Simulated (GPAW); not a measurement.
# Work function of honeycomb AsSb monolayer at several levels

Aim: the work function of both faces of honeycomb AsSb monolayer, and its spread over functionals and bases. Where a layer proves gapped, the work function hangs on where the smearing puts the Fermi level, and the band edges take its place.

Main program and level: GPAW 26.7.0; GPAW, PAW setups; layer in a repeated cell with vacuum, relaxation of atoms and in-plane cell, in the first sound run; inputs show where later runs differ.

Report form: the programs' logs are mostly left out.

### Step 1. Starting point

The cell holds 2 atoms: 1 Sb and 1 As. Cell: a = 3.860 Å, b = 3.860 Å, c = 19.520 Å, α = 90.0°, β = 90.0°, γ = 120.0°. Vacuum lies along c.

### Step 2. Relaxation

Forces are removed first; all later runs use this geometry.

Contents of run.py:

```python
import json
import numpy as np
from ase import Atoms
from ase.filters import FrechetCellFilter
from ase.optimize import BFGS
from gpaw import GPAW, PW

slab = Atoms(
    ['Sb', 'As'],
    positions=[
        [1.93000, 1.11429, 9.00000],
        [-0.00000, 2.22857, 10.52000]],
    cell=[[3.86, 0.0, 0.0], [-1.93, 3.34286, 0.0], [0.0, 0.0, 19.52]],
    pbc=[True, True, True])

slab.calc = GPAW(mode=PW(600), xc='PBE', kpts={'size': (9, 9, 1), 'gamma': True},
                 occupations={'name': 'fermi-dirac', 'width': 0.05}, nbands='160%',
                 convergence={'density': 1e-05}, maxiter=200,
                 symmetry={'tolerance': 1e-3}, txt='slab.txt')
result = {}
# The in-plane cell is free; stress needs a cell that repeats along all three vectors
path = []
opt = BFGS(FrechetCellFilter(slab, mask=[1, 1, 0, 0, 0, 1]), maxstep=0.2)
opt.attach(lambda: path.append((slab.get_potential_energy(), slab.positions.tolist(), slab.get_forces().tolist())))
result['relaxed'] = bool(opt.run(fmax=0.02, steps=45))
result['path'] = path
result['cell'] = slab.cell.tolist()
print('in-plane lattice', slab.cell.cellpar().round(4)[[0, 1, 5]])
energy = slab.get_potential_energy()
fermi = slab.calc.get_fermi_level()
v = slab.calc.get_electrostatic_potential().mean((0, 1)) - fermi
n = slab.calc.get_pseudo_density().mean((0, 1))
L = slab.cell[2, 2]
z = np.arange(len(v)) * L / len(v)
low, high = slab.positions[:, 2].min(), slab.positions[:, 2].max()
below, above = np.interp([low - 6.8, high + 6.8], z, v)
slopes = [np.interp(x, z, np.gradient(v, z)) for x in (low - 6.8, high + 6.8)]
eps = np.array([[slab.calc.get_eigenvalues(k, s) for k in range(len(slab.calc.get_ibz_k_points()))]
                for s in range(slab.calc.get_number_of_spins())]) - fermi
top, bottom = eps[eps < 0].max(), eps[eps > 0].min()
dipole = slab.get_dipole_moment()[2]
print(f'energy {energy:.4f} eV, Fermi level {fermi:.4f} eV, dipole {dipole:.5f} e A')
print(f'potential 6.8 A off the faces, from the Fermi level: lower {below:.4f} eV, upper {above:.4f} eV')
print(f'slope of the potential there: lower {slopes[0]:.5f}, upper {slopes[1]:.5f} eV/A')
print(f'nearest levels on the mesh: {top:.4f} and {bottom:.4f} eV')
print('magnetic moment', round(slab.get_magnetic_moment(), 3))
result.update(energy=energy, fermi=fermi, dipole=dipole, below=below, above=above, slopes=slopes, edges=[top, bottom],
              z=z.tolist(), v=v.tolist(), n=n.tolist(), positions=slab.positions.tolist(),
              forces=slab.get_forces(apply_constraint=False).tolist(), moments=slab.get_magnetic_moments().tolist())
json.dump(result, open('result.json', 'w'))
```

Launch:

```sh
OMP_NUM_THREADS=1 OPENBLAS_NUM_THREADS=1 python run.py
```

Run time: 2.2 min. Hardware: 1 thread of Arm Neoverse N1, shared host; peak memory 0.32 GiB.

Numbers from this step:

```yaml
dipole_along_the_normal: -0.03075 e·Å
levels_nearest_the_fermi_level_on_the_mesh: -0.7171, 0.7723 eV from the Fermi level
```

The electrostatic potential energy of an electron (without an applied field's), less the Fermi level, planar mean by z:

```tsv
z (Å)	electrostatic potential energy of an electron (without an applied field's), less the Fermi level, planar mean (eV)
0	4.44
1	4.42
2	4.39
3	4.37
4	4.35
5	4.33
6	4.29
7	4.01
8	0.728
9	-16.3
10	-6.69
11	-4.04
12	3.99
13	4.54
14	4.56
15	4.54
16	4.52
17	4.49
18	4.47
19	4.45
```

Table of pseudo valence density, planar mean by z:

z (Å), pseudo valence density, planar mean (e/Å³) and a bar from the least value:
```
     0.00       0.00 
     0.52       0.00 
     1.05       0.00 
     1.57       0.00 
     2.09       0.00 
     2.61       0.00 
     3.14       0.00 
     3.66       0.00 
     4.18       0.00 
     4.71       0.00 
     5.23       0.00 
     5.75       0.00 
     6.27       0.00 
     6.80       0.01 
     7.32       0.02 #
     7.84       0.08 ##
     8.37       0.27 #######
     8.89       1.14 ##############################
     9.41       0.60 ################
     9.93       0.34 #########
    10.46       0.15 ####
    10.98       0.22 ######
    11.50       0.09 ##
    12.03       0.02 #
    12.55       0.01 
    13.07       0.00 
    13.59       0.00 
    14.12       0.00 
    14.64       0.00 
    15.16       0.00 
    15.69       0.00 
    16.21       0.00 
    16.73       0.00 
    17.25       0.00 
    17.78       0.00 
    18.30       0.00 
    18.82       0.00 
    19.35       0.00
```

The relaxation lowered the energy of the cell by 3.8e-4 eV (energies extrapolated to zero smearing; the optimiser's log prints free energies). The largest force left on a free atom is 0.0036 eV/Å.

### Step 3. The slab's potential

With the geometry fixed, the planar mean of the potential gives the vacuum level on each side.

This step: GPAW, PAW setups; slab in vacuum (GPAW 26.7.0).

run.py: that of step 2 with these lines changed.

```diff
@@ -3,4 +3,2 @@
 from ase import Atoms
-from ase.filters import FrechetCellFilter
-from ase.optimize import BFGS
 from gpaw import GPAW, PW
@@ -10,20 +8,13 @@
     positions=[
-        [1.93000, 1.11429, 9.00000],
-        [-0.00000, 2.22857, 10.52000]],
-    cell=[[3.86, 0.0, 0.0], [-1.93, 3.34286, 0.0], [0.0, 0.0, 19.52]],
-    pbc=[True, True, True])
+        [1.92917, 1.11381, 9.00000],
+        [-0.00000, 2.22761, 10.51210]],
+    cell=[[3.85833, -0.0, 0.0], [-1.92917, 3.34142, 0.0], [0.0, 0.0, 19.5121]],
+    pbc=[True, True, False])
 
-slab.calc = GPAW(mode=PW(600), xc='PBE', kpts={'size': (9, 9, 1), 'gamma': True},
+slab.calc = GPAW(mode=PW(400), xc='PBE', kpts={'size': (9, 9, 1), 'gamma': True},
                  occupations={'name': 'fermi-dirac', 'width': 0.05}, nbands='160%',
                  convergence={'density': 1e-05}, maxiter=200,
+                 poissonsolver={'dipolelayer': 'xy'},
                  symmetry={'tolerance': 1e-3}, txt='slab.txt')
 result = {}
-# The in-plane cell is free; stress needs a cell that repeats along all three vectors
-path = []
-opt = BFGS(FrechetCellFilter(slab, mask=[1, 1, 0, 0, 0, 1]), maxstep=0.2)
-opt.attach(lambda: path.append((slab.get_potential_energy(), slab.positions.tolist(), slab.get_forces().tolist())))
-result['relaxed'] = bool(opt.run(fmax=0.02, steps=45))
-result['path'] = path
-result['cell'] = slab.cell.tolist()
-print('in-plane lattice', slab.cell.cellpar().round(4)[[0, 1, 5]])
 energy = slab.get_potential_energy()
```

Wall time 26 s (1 thread); peak memory 0.19 GiB.

Numbers from this step:

- dipole along the normal: -0.02423 e·Å
- levels nearest the Fermi level on the mesh: -0.7170, 0.7722 eV from the Fermi level
- upper work function: 4.609 eV
- lower work function: 4.271 eV
- upper ionisation energy: 5.326 eV

The electrostatic potential energy of an electron (without an applied field's), less the Fermi level, planar mean by z:

```tsv
z (Å)	electrostatic potential energy of an electron (without an applied field's), less the Fermi level, planar mean (eV)
0.0	4.44
0.5	4.27
1.0	4.27
1.5	4.27
2.0	4.27
2.5	4.27
3.0	4.27
3.5	4.27
4.0	4.27
4.5	4.27
5.0	4.27
5.5	4.27
6.0	4.25
6.5	4.20
7.0	3.99
7.5	3.27
8.0	0.682
8.5	-7.29
9.0	-16.3
9.5	-8.98
10.0	-6.74
10.5	-12.0
11.0	-3.99
11.5	2.24
12.0	4.00
12.5	4.45
13.0	4.57
13.5	4.60
14.0	4.61
14.5	4.61
15.0	4.61
15.5	4.61
16.0	4.61
16.5	4.61
17.0	4.61
17.5	4.61
18.0	4.61
18.5	4.61
19.0	4.61
```

Table of pseudo valence density, planar mean by z:

z (Å), pseudo valence density, planar mean (e/Å³) and a bar from the least value:
```
     0.00       0.00 
     0.65       0.00 
     1.30       0.00 
     1.95       0.00 
     2.60       0.00 
     3.25       0.00 
     3.90       0.00 
     4.55       0.00 
     5.42       0.00 
     6.07       0.00 
     6.72       0.00 
     7.37       0.03 #
     8.02       0.12 #####
     8.67       0.69 ###########################
     9.32       0.76 ##############################
     9.97       0.33 #############
    10.62       0.15 ######
    11.27       0.15 ######
    11.92       0.03 #
    12.57       0.01 
    13.22       0.00 
    13.88       0.00 
    14.74       0.00 
    15.39       0.00 
    16.04       0.00 
    16.69       0.00 
    17.34       0.00 
    17.99       0.00 
    18.64       0.00 
    19.30       0.00
```

The layer is gapped, so the Fermi level lies somewhere inside the gap, set by smearing and numerics, and these work functions are no property of the material; the band edges below the vacuum level are. The potential is flat to 2.8e-5 eV/Å where it is read, so the vacuum is wide enough.

### Step 4. Self-consistent run: xc = "RPBE"

The same geometry under RPBE, to see how far the functional moves the levels against the vacuum.

run.py: that of step 3 with these lines changed.

```diff
@@ -13,3 +13,3 @@
 
-slab.calc = GPAW(mode=PW(400), xc='PBE', kpts={'size': (9, 9, 1), 'gamma': True},
+slab.calc = GPAW(mode=PW(400), xc='RPBE', kpts={'size': (9, 9, 1), 'gamma': True},
                  occupations={'name': 'fermi-dirac', 'width': 0.05}, nbands='160%',
```

The job ended after 26 s (1 thread; peak memory 0.19 GiB).

Numbers from this step:

* dipole along the normal: -0.02499 e·Å
* levels nearest the Fermi level on the mesh: -0.7449, 0.7998 eV from the Fermi level
* upper work function: 4.503 eV
* lower work function: 4.155 eV
* upper ionisation energy: 5.248 eV

Table of electrostatic potential energy of an electron (without an applied field's), less the Fermi level, planar mean by z:

z (Å), electrostatic potential energy of an electron (without an applied field's), less the Fermi level, planar mean (eV) and a bar from the least value:
```
        0        4.3 ##############################
        1        4.2 ##############################
        2        4.2 ##############################
        3        4.2 ##############################
        4        4.2 ##############################
        5        4.2 #############################
        6        4.1 #############################
        7        3.9 #############################
        8        0.6 ########################
        9      -16.5 
       10       -6.9 ##############
       11       -4.1 ##################
       12        3.9 #############################
       13        4.5 ##############################
       14        4.5 ##############################
       15        4.5 ##############################
       16        4.5 ##############################
       17        4.5 ##############################
       18        4.5 ##############################
       19        4.5 ##############################
```

Table of pseudo valence density, planar mean by z:

```tsv
z (Å)	pseudo valence density, planar mean (e/Å³)
0.00	0
0.65	0
1.30	0
1.95	0
2.60	0
3.25	1.6e-6
3.90	3.4e-6
4.55	2.2e-5
5.42	1.9e-4
6.07	9.5e-4
6.72	0.00489
7.37	0.0263
8.02	0.124
8.67	0.692
9.32	0.758
9.97	0.332
10.62	0.151
11.27	0.154
11.92	0.0309
12.57	0.00511
13.22	9.0e-4
13.88	1.7e-4
14.74	1.9e-5
15.39	1.6e-6
16.04	2.0e-6
16.69	0
17.34	0
17.99	0
18.64	0
19.30	0
```

Force by atom:

```tsv
atom	x (eV/Å)	y (eV/Å)	z (eV/Å)	size
Sb1	0.000	0.000	-0.131	0.131
As2	0.000	0.000	0.131	0.131
```

The highest filled level lies 0.745 eV under the Fermi level, so the ionisation energy from the upper face is 4.503 + 0.745 = 5.248 eV, against 5.326 eV in the base run.

### Step 5. Self-consistent run: xc = "vdW-DF2"

The same geometry under vdW-DF2, to see how far the functional moves the levels against the vacuum (the van der Waals functionals take revPBE setups).

run.py: that of step 4 with these lines changed.

```diff
@@ -13,3 +13,3 @@
 
-slab.calc = GPAW(mode=PW(400), xc='RPBE', kpts={'size': (9, 9, 1), 'gamma': True},
+slab.calc = GPAW(mode=PW(400), xc='vdW-DF2', kpts={'size': (9, 9, 1), 'gamma': True},
                  occupations={'name': 'fermi-dirac', 'width': 0.05}, nbands='160%',
```

Wall time 42 s (1 thread); peak memory 0.34 GiB.

Numbers from this step:

```yaml
dipole_along_the_normal: -0.02805 e·Å
levels_nearest_the_fermi_level_on_the_mesh: -0.6551, 0.6371 eV from the Fermi level
upper_work_function: 4.998 eV
lower_work_function: 4.607 eV
upper_ionisation_energy: 5.654 eV
```

The highest filled level lies 0.655 eV under the Fermi level, so the ionisation energy from the upper face is 4.998 + 0.655 = 5.654 eV, against 5.326 eV in the base run.

### Step 6. OptPBE vdW: xc = "optPBE-vdW"

The same geometry under optPBE-vdW, to see how far the functional moves the levels against the vacuum (the van der Waals functionals take revPBE setups).

run.py: that of step 5 with these lines changed.

```diff
@@ -13,3 +13,3 @@
 
-slab.calc = GPAW(mode=PW(400), xc='vdW-DF2', kpts={'size': (9, 9, 1), 'gamma': True},
+slab.calc = GPAW(mode=PW(400), xc='optPBE-vdW', kpts={'size': (9, 9, 1), 'gamma': True},
                  occupations={'name': 'fermi-dirac', 'width': 0.05}, nbands='160%',
```

Elapsed: 40 s, on 1 thread; peak memory 0.34 GiB.

This step gave:

```
dipole along the normal                    : -0.02713 e·Å
levels nearest the Fermi level on the mesh : -0.7218, 0.7766 eV from the Fermi level
upper work function                        : 4.815 eV
lower work function                        : 4.436 eV
upper ionisation energy                    : 5.536 eV
```

The highest filled level lies 0.722 eV under the Fermi level, so the ionisation energy from the upper face is 4.815 + 0.722 = 5.536 eV, against 5.326 eV in the base run.

### Step 7. Self-consistent run: xc = "revPBE"

The same geometry under revPBE, to see how far the functional moves the levels against the vacuum.

run.py: that of step 6 with these lines changed.

```diff
@@ -13,3 +13,3 @@
 
-slab.calc = GPAW(mode=PW(400), xc='optPBE-vdW', kpts={'size': (9, 9, 1), 'gamma': True},
+slab.calc = GPAW(mode=PW(400), xc='revPBE', kpts={'size': (9, 9, 1), 'gamma': True},
                  occupations={'name': 'fermi-dirac', 'width': 0.05}, nbands='160%',
```

The job ended after 26 s (1 thread; peak memory 0.19 GiB).

Numbers from this step:

| Property | Result |
| --- | --- |
| dipole along the normal | -0.02464 e·Å |
| levels nearest the Fermi level on the mesh | -0.7406, 0.7954 eV from the Fermi level |
| upper work function | 4.502 eV |
| lower work function | 4.159 eV |
| upper ionisation energy | 5.243 eV |

The electrostatic potential energy of an electron (without an applied field's), less the Fermi level, planar mean by z:

```tsv
z (Å)	electrostatic potential energy of an electron (without an applied field's), less the Fermi level, planar mean (eV)
0	4.33
1	4.16
2	4.16
3	4.16
4	4.16
5	4.16
6	4.14
7	3.88
8	0.585
9	-16.4
10	-6.83
11	-4.08
12	3.90
13	4.46
14	4.50
15	4.50
16	4.50
17	4.50
18	4.50
19	4.50
```

The highest filled level lies 0.741 eV under the Fermi level, so the ionisation energy from the upper face is 4.502 + 0.741 = 5.243 eV, against 5.326 eV in the base run.

### Step 8. Self-consistent run: xc = "LDA"

The same geometry under LDA, to see how far the functional moves the levels against the vacuum.

run.py: that of step 7 with these lines changed.

```diff
@@ -13,3 +13,3 @@
 
-slab.calc = GPAW(mode=PW(400), xc='revPBE', kpts={'size': (9, 9, 1), 'gamma': True},
+slab.calc = GPAW(mode=PW(400), xc='LDA', kpts={'size': (9, 9, 1), 'gamma': True},
                  occupations={'name': 'fermi-dirac', 'width': 0.05}, nbands='160%',
```

Elapsed: 24 s, on 1 thread; peak memory 0.18 GiB.

This step gave:

```
dipole along the normal                    : -0.02359 e·Å
levels nearest the Fermi level on the mesh : -0.6793, 0.7345 eV from the Fermi level
upper work function                        : 4.869 eV
lower work function                        : 4.540 eV
upper ionisation energy                    : 5.548 eV
```

The highest filled level lies 0.679 eV under the Fermi level, so the ionisation energy from the upper face is 4.869 + 0.679 = 5.548 eV, against 5.326 eV in the base run.

(Part 1 of 2 ends here.)

[Logs are printed without paths, hosts, clocks, repeated set-up lines and the standing remarks that a program may print on its own settings, such as how far it seeks lower states.]

[Hosts, paths, dates, database ids (printed as entryN), source tags and the programs' standing remarks are cut or masked in the printed files.]
